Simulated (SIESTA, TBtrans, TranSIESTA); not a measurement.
# Sb chain with a C atom bridging one bond: electron transport, part 2 of 3

How does Sb chain with a C atom bridging one bond carry current as the voltage rises? The current runs along the third cell vector; the first and last atoms are layers of the leads.

SIESTA 5.4.2, TranSIESTA 5.4.2 and TBtrans 5.4.2; PBEsol, numerical atomic orbitals (SZP), PseudoDojo norm-conserving files converted to PSML; Green functions with half-infinite leads (the session's first sound run).

So far, transmission at the Fermi level: step 4 (T(E) at 0 V, case first run) 1.78; step 6 (bias 0.1 V) 1.78. Also open channels of the lead: step 4 3.00.

### 7. Self-consistent junction under bias, bias 0.2 V

This step: PBEsol, numerical atomic orbitals (SZP), PseudoDojo norm-conserving files converted to PSML; open system by non-equilibrium Green functions (TranSIESTA 5.4.2).

The bias moves on to 0.2 V from the last converged density.

DEV.fdf reads:

```
SystemLabel DEV
NumberOfAtoms 11
NumberOfSpecies 2
%block ChemicalSpeciesLabel
  1 51 Sb
  2 6 C
%endblock ChemicalSpeciesLabel
LatticeConstant 1.0 Ang
%block LatticeVectors
  9.000000 0.000000 0.000000
  0.000000 9.000000 0.000000
  0.000000 0.000000 27.700000
%endblock LatticeVectors
AtomicCoordinatesFormat Ang
%block AtomicCoordinatesAndAtomicSpecies
  4.500000 4.500000 1.375000 1
  4.500000 4.500000 4.125000 1
  4.500000 4.500000 6.875000 1
  4.500000 4.500000 9.625000 1
  4.500000 4.500000 12.375000 1
  5.805862 4.500000 13.850000 2
  4.500000 4.500000 15.325000 1
  4.500000 4.500000 18.075000 1
  4.500000 4.500000 20.825000 1
  4.500000 4.500000 23.575000 1
  4.500000 4.500000 26.325000 1
%endblock AtomicCoordinatesAndAtomicSpecies
XC.Functional GGA
XC.Authors PBEsol
PAO.BasisSize SZP
PAO.EnergyShift 0.01 Ry
PAO.SplitNorm 0.15
Mesh.Cutoff 250 Ry
ElectronicTemperature 300 K
Spin non-polarized
MaxSCFIterations 120
SCF.MustConverge true
SCF.DM.Tolerance 0.002
SCF.H.Tolerance 0.03 eV
TS.SCF.DM.Tolerance 0.0001
TS.SCF.H.Tolerance 3.675e-04 Ry
SCF.Mixer.Method Pulay
SCF.Mixer.Weight 0.1
SCF.Mixer.History 4
WriteMullikenPop 1
%block kgrid.MonkhorstPack
  1 0 0 0.0
  0 1 0 0.0
  0 0 6 0.0
%endblock kgrid.MonkhorstPack
%block TS.Elecs
  Left
  Right
%endblock TS.Elecs
%block TS.Elec.Left
  HS ELEC.TSHS
  DM-init bulk
  chemical-potential Left
  semi-inf-direction -A3
  electrode-position 1
  bulk true
  Eta 0.0001 eV
  Out-of-core true
  tbt.Out-of-core false
%endblock TS.Elec.Left
%block TS.Elec.Right
  HS ELEC.TSHS
  DM-init bulk
  chemical-potential Right
  semi-inf-direction +A3
  electrode-position end -1
  bulk true
  Eta 0.0001 eV
  Out-of-core true
  tbt.Out-of-core false
%endblock TS.Elec.Right
%block TS.ChemPots
  Left
  Right
%endblock TS.ChemPots
%block TS.ChemPot.Left
  mu V/2
  contour.eq
    begin
      C-Left
      T-Left
    end
%endblock TS.ChemPot.Left
%block TS.Contour.C-Left
  part circle
  from -50.0 eV + V/2 to -10 kT + V/2
  points 25
  method g-legendre
%endblock TS.Contour.C-Left
%block TS.Contour.T-Left
  part tail
  from prev to inf
  points 10
  method g-fermi
%endblock TS.Contour.T-Left
%block TS.ChemPot.Right
  mu -V/2
  contour.eq
    begin
      C-Right
      T-Right
    end
%endblock TS.ChemPot.Right
%block TS.Contour.C-Right
  part circle
  from -50.0 eV - V/2 to -10 kT - V/2
  points 25
  method g-legendre
%endblock TS.Contour.C-Right
%block TS.Contour.T-Right
  part tail
  from prev to inf
  points 10
  method g-fermi
%endblock TS.Contour.T-Right
TS.Elecs.Neglect.Principal true
TS.Contours.Eq.Pole 2.5 eV
%block TS.Contours.nEq
  neq
%endblock TS.Contours.nEq
%block TS.Contour.nEq.neq
  part line
  from -|V|/2 - 5 kT to |V|/2 + 5 kT
  delta 0.02 eV
  method mid-rule
%endblock TS.Contour.nEq.neq
SaveElectrostaticPotential true
DM.UseSaveDM true
SolutionMethod transiesta
TS.Voltage 0.2 eV
TS.SCF.dQ.Converge false
TS.Contours.nEq.Eta 0.005 eV
```

Run with:

```console
$ OMP_NUM_THREADS=1 mpirun -n 2 siesta DEV.fdf > main.scf0.2.out
```

Wall time 12 s (2 MPI ranks of Arm Neoverse V2, shared host); peak memory 0.62 GiB.

Electrostatic, mean over the points within 1.5 Å of the atoms' projections. Table of potential energy less that at 0 V, bias 0.2 V by z:

```
z (Å)  potential energy less that at 0 V, bias 0.2 V (eV)
    0                                              0.1000
    1                                              0.0951
    2                                              0.0902
    3                                              0.0854
    4                                              0.0811
    5                                              0.0775
    6                                              0.0762
    7                                              0.0795
    8                                              0.0776
    9                                              0.0490
   10                                              0.0341
   11                                              0.0397
   12                                              0.0330
   13                                              0.0139
   14                                            -0.00169
   15                                             -0.0236
   16                                             -0.0430
   17                                             -0.0463
   18                                             -0.0364
   19                                             -0.0609
   20                                             -0.0835
   21                                             -0.0808
   22                                             -0.0782
   23                                             -0.0800
   24                                             -0.0835
   25                                             -0.0878
   26                                             -0.0925
   27                                             -0.0973
```

The open region is not held to a fixed charge; it ends 0.0027 electron under neutrality, which is small. Over a third of the bias falls in the electrode layers or within 2 Å of them; a longer scattering region was not tried.

### 8. Transmission and current under bias, bias 0.2 V

This step: PBEsol, numerical atomic orbitals (SZP), PseudoDojo norm-conserving files converted to PSML; open system by non-equilibrium Green functions (TBtrans 5.4.2).

TBT.fdf reads:

```
TS.Voltage 0.2 eV
%block TBT.k
  1 0 0 0.0
  0 1 0 0.0
  0 0 1 0.0
%endblock TBT.k
%block TBT.Contour.line
  from -2.0125 eV to 2.0125 eV
  delta 0.025 eV
  method mid-rule
%endblock TBT.Contour.line
TBT.T.Bulk true
TBT.DOS.Gf true
TBT.T.Eig 3
TBT.Elecs.Eta 0.0001 eV
TBT.DOS.A true
TBT.Current.Orb true
%include DEV.fdf
```

Run with:

```console
$ OMP_NUM_THREADS=1 mpirun -n 2 tbtrans TBT.fdf > main.tbt0.2.out
```

The job ended after 1.5 s (2 MPI ranks; peak memory 0.19 GiB).

One spin; bias 0.2 V. Table of transmission by energy, zero at the mean Fermi level:

energy (eV), transmission and a bar from the least value:
```
   -2.000       0.21 
   -1.900       0.29 #
   -1.800       0.37 ###
   -1.700       0.52 #####
   -1.600       0.63 #######
   -1.500       0.86 ###########
   -1.400       1.20 #################
   -1.300       1.40 #####################
   -1.200       1.54 #######################
   -1.100       1.65 #########################
   -1.000       1.74 ###########################
   -0.900       1.80 ############################
   -0.800       1.85 #############################
   -0.700       1.89 #############################
   -0.600       1.91 ##############################
   -0.500       1.91 ##############################
   -0.400       1.91 ##############################
   -0.300       1.89 #############################
   -0.200       1.86 #############################
   -0.100       1.82 ############################
    0.000       1.78 ###########################
    0.100       1.74 ###########################
    0.200       1.71 ##########################
    0.300       1.69 ##########################
    0.400       1.69 ##########################
    0.500       1.70 ##########################
    0.600       1.72 ##########################
    0.700       1.75 ###########################
    0.800       1.77 ###########################
    0.900       1.80 ############################
    1.000       1.83 ############################
    1.100       1.85 #############################
    1.200       1.87 #############################
    1.300       1.89 #############################
    1.400       1.91 ##############################
    1.500       1.92 ##############################
    1.550       1.92 ##############################
    1.600       1.92 ##############################
    1.700       1.90 ##############################
    1.800       1.80 ############################
    1.900       0.98 #############
    2.000       0.97 #############
```

The current is 27.5 μA for both spins, so I/V is 1.78 G0. TBtrans prints one spin, half of that.

### 9. Self-consistent junction under bias, bias 0.4 V

This step: PBEsol, numerical atomic orbitals (SZP), PseudoDojo norm-conserving files converted to PSML; open system by non-equilibrium Green functions (TranSIESTA 5.4.2).

The bias moves on to 0.4 V from the last converged density.

Changes to DEV.fdf since step 7:

```diff
@@ -134,3 +134,3 @@
 SolutionMethod transiesta
-TS.Voltage 0.2 eV
+TS.Voltage 0.4 eV
 TS.SCF.dQ.Converge false
```

Run with:

```console
$ OMP_NUM_THREADS=1 mpirun -n 2 siesta DEV.fdf > main.scf0.4.out
```

Elapsed: 15 s, on 2 MPI ranks; peak memory 0.62 GiB.

Electrostatic, mean over the points within 1.5 Å of the atoms' projections. Table of potential energy less that at 0 V, bias 0.4 V by z:

z (Å), potential energy less that at 0 V, bias 0.4 V (eV) and a bar from the least value:
```
        0      0.200 ##############################
        1      0.190 #############################
        2      0.180 #############################
        3      0.171 ############################
        4      0.162 ###########################
        5      0.155 ###########################
        6      0.152 ##########################
        7      0.158 ###########################
        8      0.154 ###########################
        9      0.101 ######################
       10      0.068 ####################
       11      0.076 #####################
       12      0.064 ####################
       13      0.030 #################
       14      0.002 ###############
       15     -0.045 ###########
       16     -0.088 ########
       17     -0.097 #######
       18     -0.075 #########
       19     -0.122 ######
       20     -0.167 ##
       21     -0.162 ##
       22     -0.157 ###
       23     -0.160 ###
       24     -0.167 ##
       25     -0.176 #
       26     -0.185 #
       27     -0.195
```

The open region is not held to a fixed charge; it ends 0.0034 electron under neutrality, which is small. Over a third of the bias falls in the electrode layers or within 2 Å of them; a longer scattering region was not tried.

### 10. Transmission and current under bias, bias 0.4 V

This step: PBEsol, numerical atomic orbitals (SZP), PseudoDojo norm-conserving files converted to PSML; open system by non-equilibrium Green functions (TBtrans 5.4.2).

Changes to TBT.fdf since step 8:

```diff
@@ -1,2 +1,2 @@
-TS.Voltage 0.2 eV
+TS.Voltage 0.4 eV
 %block TBT.k
```

Run with:

```console
$ OMP_NUM_THREADS=1 mpirun -n 2 tbtrans TBT.fdf > main.tbt0.4.out
```

The job ended after 1.6 s (2 MPI ranks; peak memory 0.19 GiB).

One spin; bias 0.4 V. The transmission by energy, zero at the mean Fermi level:

energy (eV), transmission and a bar from the least value:
```
   -2.000       0.22 
   -1.800       0.44 ####
   -1.600       0.62 #######
   -1.400       1.01 ##############
   -1.200       1.59 ########################
   -1.000       1.76 ###########################
   -0.800       1.87 #############################
   -0.600       1.91 ##############################
   -0.525       1.92 ##############################
   -0.400       1.91 ##############################
   -0.200       1.86 #############################
    0.000       1.77 ###########################
    0.200       1.70 ##########################
    0.400       1.69 ##########################
    0.600       1.72 ##########################
    0.800       1.77 ###########################
    1.000       1.82 ############################
    1.200       1.87 #############################
    1.400       1.90 ##############################
    1.475       1.91 ##############################
    1.600       1.89 #############################
    1.800       0.98 #############
    2.000       0.96 #############
```

The current is 55.0 μA for both spins, so I/V is 1.77 G0. TBtrans prints one spin, half of that.

### 11. The open system under bias, bias 0.7 V

This step: PBEsol, numerical atomic orbitals (SZP), PseudoDojo norm-conserving files converted to PSML; open system by non-equilibrium Green functions (TranSIESTA 5.4.2).

The bias moves on to 0.7 V from the last converged density.

Changes to DEV.fdf since step 9:

```diff
@@ -134,3 +134,3 @@
 SolutionMethod transiesta
-TS.Voltage 0.4 eV
+TS.Voltage 0.7 eV
 TS.SCF.dQ.Converge false
```

Run with:

```console
$ OMP_NUM_THREADS=1 mpirun -n 2 siesta DEV.fdf > main.scf0.7.out
```

Run time: 14 s. Hardware: 2 MPI ranks; peak memory 0.65 GiB.

Electrostatic, mean over the points within 1.5 Å of the atoms' projections. The potential energy less that at 0 V, bias 0.7 V by z:

z (Å), potential energy less that at 0 V, bias 0.7 V (eV) and a bar from the least value:
```
        0      0.350 ##############################
        1      0.333 #############################
        2      0.315 ############################
        3      0.298 ############################
        4      0.282 ###########################
        5      0.268 ##########################
        6      0.261 ##########################
        7      0.269 ##########################
        8      0.264 ##########################
        9      0.180 #######################
       10      0.122 ####################
       11      0.126 ####################
       12      0.107 ###################
       13      0.055 #################
       14      0.015 ###############
       15     -0.076 ###########
       16     -0.161 ########
       17     -0.183 #######
       18     -0.142 #########
       19     -0.216 #####
       20     -0.296 ##
       21     -0.287 ##
       22     -0.277 ###
       23     -0.282 ###
       24     -0.294 ##
       25     -0.308 #
       26     -0.324 #
       27     -0.341
```

The open region is not held to a fixed charge; it ends 0.0057 electron under neutrality, which is small. Over a third of the bias falls in the electrode layers or within 2 Å of them; a longer scattering region was not tried.

### 12. Side by side

Results by setting:

```
bias (V)  excess charge of the open region (e)
     0.1                              -0.00261
     0.2                              -0.00269
     0.4                              -0.00339
     0.7                              -0.00575
```

The runs together. The potential energy less that at 0 V by z:

```
z (Å)  0.1 (eV)  0.2 (eV)  0.4 (eV)  0.7 (eV)
    0    0.0500    0.1000     0.200     0.350
    2    0.0451    0.0902     0.180     0.315
    4    0.0405    0.0811     0.162     0.282
    6    0.0379    0.0762     0.152     0.261
    8    0.0384    0.0776     0.154     0.264
   10    0.0167    0.0341    0.0683     0.122
   12    0.0161    0.0330    0.0642     0.107
   14  -0.00254  -0.00169   0.00206    0.0148
   16   -0.0221   -0.0430   -0.0880    -0.161
   18   -0.0186   -0.0364   -0.0750    -0.142
   20   -0.0422   -0.0835    -0.167    -0.296
   22   -0.0392   -0.0782    -0.157    -0.277
   24   -0.0418   -0.0835    -0.167    -0.294
   26   -0.0462   -0.0925    -0.185    -0.324
```

### 13. Transmission and current under bias, bias 0.7 V

This step: PBEsol, numerical atomic orbitals (SZP), PseudoDojo norm-conserving files converted to PSML; open system by non-equilibrium Green functions (TBtrans 5.4.2).

Changes to TBT.fdf since step 10:

```diff
@@ -1,2 +1,2 @@
-TS.Voltage 0.4 eV
+TS.Voltage 0.7 eV
 %block TBT.k
```

Run with:

```console
$ OMP_NUM_THREADS=1 mpirun -n 2 tbtrans TBT.fdf > main.tbt0.7.out
```

Run time: 1.6 s. Hardware: 2 MPI ranks; peak memory 0.19 GiB.

One spin; bias 0.7 V. Table of transmission by energy, zero at the mean Fermi level:

```
energy (eV)  transmission
     -2.000         0.233
     -1.900         0.392
     -1.800         0.486
     -1.700         0.559
     -1.600         0.621
     -1.500         0.674
     -1.400         0.723
     -1.300         0.776
     -1.200          1.75
     -1.100          1.82
     -1.000          1.85
     -0.900          1.88
     -0.800          1.90
     -0.700          1.92
     -0.600          1.93
     -0.575          1.93
     -0.500          1.93
     -0.400          1.91
     -0.300          1.88
     -0.200          1.85
     -0.100          1.81
      0.000          1.76
      0.100          1.72
      0.200          1.69
      0.300          1.67
      0.400          1.67
      0.500          1.68
      0.600          1.70
      0.700          1.73
      0.800          1.76
      0.900          1.79
      1.000          1.82
      1.100          1.85
      1.200          1.87
      1.300          1.88
      1.325          1.88
      1.400          1.88
      1.500          1.84
      1.600          1.67
      1.700         0.967
      1.800         0.963
      1.900         0.958
      2.000         0.955
```

The current is 95.9 μA for both spins, so I/V is 1.77 G0. TBtrans prints one spin, half of that.

### 14. Comparing the runs

The runs compared:

```
bias (V)  current (A, both spins)
     0.1                  1.38e-5
     0.2                  2.75e-5
     0.4                  5.50e-5
     0.7                  9.59e-5
```

The runs together. Table of transmission by energy, zero at the mean Fermi level:

```
energy (eV)    0.1    0.2    0.4    0.7
     -2.000  0.212  0.213  0.216  0.233
     -1.900  0.285  0.287  0.295  0.392
     -1.800  0.369  0.373  0.437  0.486
     -1.700  0.469  0.524  0.552  0.559
     -1.600  0.637  0.632  0.624  0.621
     -1.500  0.977  0.861  0.686  0.674
     -1.400   1.21   1.20   1.01  0.723
     -1.300   1.39   1.40   1.43  0.776
     -1.200   1.53   1.54   1.59   1.75
     -1.100   1.64   1.65   1.69   1.82
     -1.000   1.73   1.74   1.76   1.85
     -0.900   1.80   1.80   1.82   1.88
     -0.800   1.85   1.85   1.87   1.90
     -0.700   1.88   1.89   1.90   1.92
     -0.600   1.91   1.91   1.91   1.93
     -0.575   1.91   1.91   1.92   1.93
     -0.525   1.91   1.91   1.92   1.93
     -0.500   1.91   1.91   1.92   1.93
     -0.475   1.91   1.91   1.92   1.92
     -0.400   1.91   1.91   1.91   1.91
     -0.300   1.89   1.89   1.89   1.88
     -0.200   1.86   1.86   1.86   1.85
     -0.100   1.82   1.82   1.81   1.81
      0.000   1.78   1.78   1.77   1.76
      0.100   1.74   1.74   1.73   1.72
      0.200   1.71   1.71   1.70   1.69
      0.300   1.70   1.69   1.69   1.67
      0.400   1.70   1.69   1.69   1.67
      0.500   1.71   1.70   1.70   1.68
      0.600   1.72   1.72   1.72   1.70
      0.700   1.75   1.75   1.74   1.73
      0.800   1.77   1.77   1.77   1.76
      0.900   1.80   1.80   1.80   1.79
      1.000   1.83   1.83   1.82   1.82
      1.100   1.85   1.85   1.85   1.85
      1.200   1.87   1.87   1.87   1.87
      1.300   1.89   1.89   1.89   1.88
      1.400   1.91   1.91   1.90   1.88
      1.500   1.92   1.92   1.91   1.84
      1.550   1.93   1.92   1.90   1.79
      1.575   1.93   1.92   1.90   1.74
      1.600   1.93   1.92   1.89   1.67
      1.700   1.91   1.90   1.81  0.967
      1.800   1.84   1.80  0.977  0.963
      1.900   1.61  0.982  0.968  0.958
      2.000  0.982  0.975  0.965  0.955
```

### 15. The I-V curve, case first run

This step: PBEsol, numerical atomic orbitals (SZP), PseudoDojo norm-conserving files converted to PSML; open system by non-equilibrium Green functions (SIESTA post-processed).

The currents of all voltages are gathered, beside the estimate that a fixed zero-bias T(E) would give.

Table of current through one cell, both spins by bias:

```
bias (V)  self-consistent (μA)  from the zero-bias transmission (μA)
   0.000                     0                                     0
   0.100                  13.8                                  13.8
   0.200                  27.5                                  27.5
   0.400                  55.0                                  55.2
   0.700                  95.9                                  96.8
```

(Part 2 of 3 ends here.)

[Logs are printed without paths, hosts, clocks, repeated set-up lines and the standing remarks that a program may print on its own settings, such as how far it seeks lower states.]

[Hosts, paths, dates, database ids (printed as entryN), source tags and the programs' standing remarks are cut or masked in the printed files.]
